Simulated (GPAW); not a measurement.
# A GW chain in GPAW: RbCl (honeycomb monolayer), part 2 of 2

Aim: the G0W0 gap of RbCl (honeycomb monolayer) on LDA, step by step.

GPAW 26.7.0; LDA and many-body steps on it, plane waves. Known limits of the many-body steps: not at the basis limit; no spin-orbit coupling.

So far. Step 4 (Bands along the symmetry lines): The gap is 4.629 eV, as in the run before at this level. Step 5 (Empty states on the mesh, 6×6×1 mesh, 449 bands): On this mesh the gap is 4.629 eV.

## (6) Screening and self-energy, 6×6×1 mesh, 204 bands, screening to 48 eV

Now the one-shot GW correction: screening in the RPA, then the self-energy of the levels asked for.

This step: G0W0 on LDA, plane waves, PAW.

Input file run.py:

```python
import json
import numpy as np
from gpaw.mpi import world
from gpaw.response.g0w0 import G0W0

gw = G0W0('full.gpw',
    filename='gw',
    kpts=[0, 4],
    bands=(6, 10),
    ecut=48,
    nbands=204,
    truncation='2D',
    integrate_gamma='sphere',
    q0_correction=True,
    frequencies={'type': 'nonlinear', 'domega0': 0.15, 'omega2': 15.0},
    eta=0.1,
    nblocksmax=True)
gw.calculate()
res = {mode: {k: v for k, v in r.items() if k != 'sigma_eskwn'}
       for mode, r in gw.all_results.items()}

if world.rank == 0:
    with open('result.json', 'w') as f:
        json.dump(res, f, default=lambda x: x.tolist())
```

Started as:

```bash
$ mpirun -n 4 gpaw python run.py
```

Numbers of over 12 decimals in the logs are rounded to 6 here.

The program printed:

```text
Using integrator: PointIntegrator
NonLinearFrequencyDescriptor(from 0.000 to 76.710 eV, 165 points)
Nonperiodic BCs:  [False False  True]
Using integrator: PointIntegrator
NonLinearFrequencyDescriptor(from 0.000 to 76.710 eV, 165 points)
Nonperiodic BCs:  [False False  True]
Applying analytical 2D correction to W:
    Evaluating Gamma point contribution to W on a 15x15x1 grid
  ___  _ _ _
 |   || | | |
 | | || | | |
 |__ ||_____|
 |___|

BZ k-points: Symmetries present (total): 6

  [... matrices ...]
36 k-points: 6 x 6 x 1 Monkhorst-Pack grid + [1/12,1/12,0.000000]
7 k-points in the irreducible part of the Brillouin zone
       k-points in crystal coordinates                weights
   0:     0.00000000    0.00000000    0.00000000          1/36
   1:     0.16666667    0.00000000    0.00000000          6/36
   2:     0.33333333   -0.16666667    0.00000000          6/36
   3:     0.33333333    0.00000000    0.00000000          6/36
   4:     0.33333333    0.33333333    0.00000000          2/36
   5:     0.50000000    0.33333333    0.00000000         12/36
   6:     0.50000000    0.50000000    0.00000000          3/36

Distributing spins, k-points and bands (1 x 2 x 4) over 1 process
Number of blocks: 4

Quasi particle states:
k-points (IBZ indices): [0, 4]
Band range: (6, 10)
  [... matrices ...]
Computational parameters:
Plane wave cut-off: 48 eV
Number of bands: 204
Coulomb cutoff: 2D
Broadening: 0.1 eV

fxc modes: GW
Kernel: RPA
Using full-frequency real axis integration
Summing all q:

Calculating screened Coulomb potential
2D Coulomb truncation
NonLinearFrequencyDescriptor(from 0.000 to 76.710 eV, 165 points)
Removing empty qpoint cache files...

Calculating chi0 body with:
    Ground state adapter containing:
    Number of spins: 1
    Number of kpoints: 36
    Number of irreducible kpoints: 7
    Number of completely occupied states: 8
    Number of partially occupied states: 8
    Occupied states memory: 4.9833984375 M / cpu

    Linear response parametrization:
    q_c: [1.3877787807814457e-17, 1.3877787807814457e-17, 0.0]
    Number of frequency points: 165
    Planewave cutoff: 48.0
    Number of bands: 204
    Number of planewaves: 187
    Broadening (eta): 0.1
    comm.size: 4
    kncomm.size: 1
    blockcomm.size: 4

    Memory estimate of potentially large arrays:
        chi0_wGG: 22.010365 M / cpu
Integrating chi0 body.

Symmetries of q_c:
    Direct symmetries (Uq -> q): 6
    Indirect symmetries (TUq -> q): 6
In total 12 allowed symmetries.

  [... matrices ...]
7 groups of equivalent kpoints. 80.555556% reduction.

Integral kind: spectral function
Integrating chi0 head and wings.

Symmetries of q_c:
    Direct symmetries (Uq -> q): 6
    Indirect symmetries (TUq -> q): 6
In total 12 allowed symmetries.

  [... matrices ...]
7 groups of equivalent kpoints. 80.555556% reduction.

Integral kind: spectral function wings

Calculating chi0 body with:
    Ground state adapter containing:
    Number of spins: 1
    Number of kpoints: 36
    Number of irreducible kpoints: 7
    Number of completely occupied states: 8
    Number of partially occupied states: 8
[... the further q-points ...]

Results:
f:      Occupation numbers
eps:     KS-eigenvalues [eV]
vxc:     KS vxc [eV]
exx:     Exact exchange [eV]
sigma:   Self-energies [eV]
dsigma:  Self-energy derivatives
Z:       Renormalization factors
qp:      QP-energies [eV]

k-point 0 (0): (0.000, 0.000, 0.000)                GW
band       f     eps     vxc     exx   sigma  dsigma       Z      qp
                                                                   GW
   6   1.000  -4.900 -15.777 -20.111   1.643  -0.215   0.823  -7.114
   7   1.000  -4.700 -15.284 -19.707   1.602  -0.192   0.839  -7.065
   8   0.000  -0.004  -4.462  -1.737  -1.268  -0.075   0.930   1.351
   9   0.000   1.627  -3.173  -1.346  -0.807  -0.065   0.939   2.585

k-point 1 (4): (0.333, 0.333, 0.000)                GW
band       f     eps     vxc     exx   sigma  dsigma       Z      qp
                                                                   GW
   6   1.000  -4.743 -15.207 -19.639   1.605  -0.213   0.825  -7.074
   7   1.000  -4.634 -16.338 -20.623   1.637  -0.202   0.832  -6.837
   8   0.000   1.734  -6.172  -2.672  -1.494  -0.106   0.904   3.548
   9   0.000   2.244  -5.158  -1.935  -1.336  -0.093   0.915   3.970
```

The job ended after 81 s (4 MPI ranks of Arm Neoverse V2, shared host; peak memory 1.9 GiB; 5.4 min of CPU time).

Numbers from this step:

```yaml
g0w0_gap_on_the_points_computed: 8.187 eV
least_direct_g0w0_gap_on_the_computed_points: 8.415 eV
z_at_the_valence_top: 0.8321
z_at_the_conduction_bottom: 0.9299
starting_gap_on_the_mesh: 4.629 eV
k_of_the_valence_top: 0.3333, 0.3333, 0
k_of_the_conduction_bottom: 0, 0, 0
```

The gap on the mesh goes from 4.63 eV to 8.19 eV, a correction of +3.56 eV.

Limits: finite bands, cutoff and mesh; no spin-orbit coupling. v1 is the top filled band, c1 the lowest empty one. The levels before and after the correction (eV, zero at the valence-band top of each column):

```csv
,conduction bottom,valence top
Kohn-Sham,4.63,0.00
G0W0,8.19,0.00
```

|  | level | energy (eV) |
| --- | --- | --- |
| Kohn-Sham | Γ v2 | -0.266 |
| Kohn-Sham | Γ v1 | -0.066 |
| Kohn-Sham | Γ c1 | 4.629 |
| Kohn-Sham | Γ c2 | 6.260 |
| Kohn-Sham | (0.333 0.333 0) v2 | -0.110 |
| Kohn-Sham | (0.333 0.333 0) v1 | 0.000 |
| Kohn-Sham | (0.333 0.333 0) c1 | 6.368 |
| Kohn-Sham | (0.333 0.333 0) c2 | 6.877 |
| G0W0 | Γ v2 | -0.278 |
| G0W0 | Γ v1 | -0.228 |
| G0W0 | Γ c1 | 8.187 |
| G0W0 | Γ c2 | 9.422 |
| G0W0 | (0.333 0.333 0) v2 | -0.237 |
| G0W0 | (0.333 0.333 0) v1 | 0.000 |
| G0W0 | (0.333 0.333 0) c1 | 10.385 |
| G0W0 | (0.333 0.333 0) c2 | 10.807 |

## (7) Where the time went

Times are wall times on 4 MPI ranks of Arm Neoverse V2, shared host, good to a factor of about two.

```csv
step,time,share,memory (GiB)
relaxation,32 s,8 %,1.1
ground state,5.2 s,1 %,0.75
bands along the symmetry lines,12 s,3 %,0.87
empty states on the mesh,4.8 min,69 %,11
screening and self-energy,81 s,19 %,1.9
```

## (8) Results

| Item | Value |
| --- | --- |
| LDA gap | 4.63 eV, indirect |
| G0W0 gap on the mesh | 8.19 eV |
| GW settings | 6×6×1 mesh, 204 bands, screening to 48 eV, full frequency, Hilbert transform |
| known limits | not at the basis limit; no spin-orbit coupling |

In words: G0W0 moves the gap on the mesh from 4.63 eV to 8.19 eV (+3.56 eV), with Z of 0.83 and 0.93 at the edges. Only 2 of the mesh's irreducible points were corrected, so a valley elsewhere could overtake. The dearest step here is «empty states on the mesh». Bands and cutoff are finite, so the gap is not at the basis limit. The miss can reach some tenths of an eV and take either sign; the mesh is an error of its own. These stock PAW sets were not made for GW. In the G0W0 run levels were corrected at 2 k points alone, so a gap called «on the mesh» is the least over those, and an edge elsewhere would be missed. The many-body steps are scalar-relativistic: spin-orbit coupling is not in them.

[Paths, hosts, dates, memory and timing lines, banners, echoed tables and standing remarks are left out of the program output.]

[Logs are printed without paths, hosts, clocks, repeated set-up lines and the standing remarks that a program may print on its own settings, such as how far it seeks lower states.]

[Runs of the session that timed out or met a known fault of the program may be left out.]

[Hosts, paths, dates, database ids (printed as entryN), source tags and the programs' standing remarks are cut or masked in the printed files.]
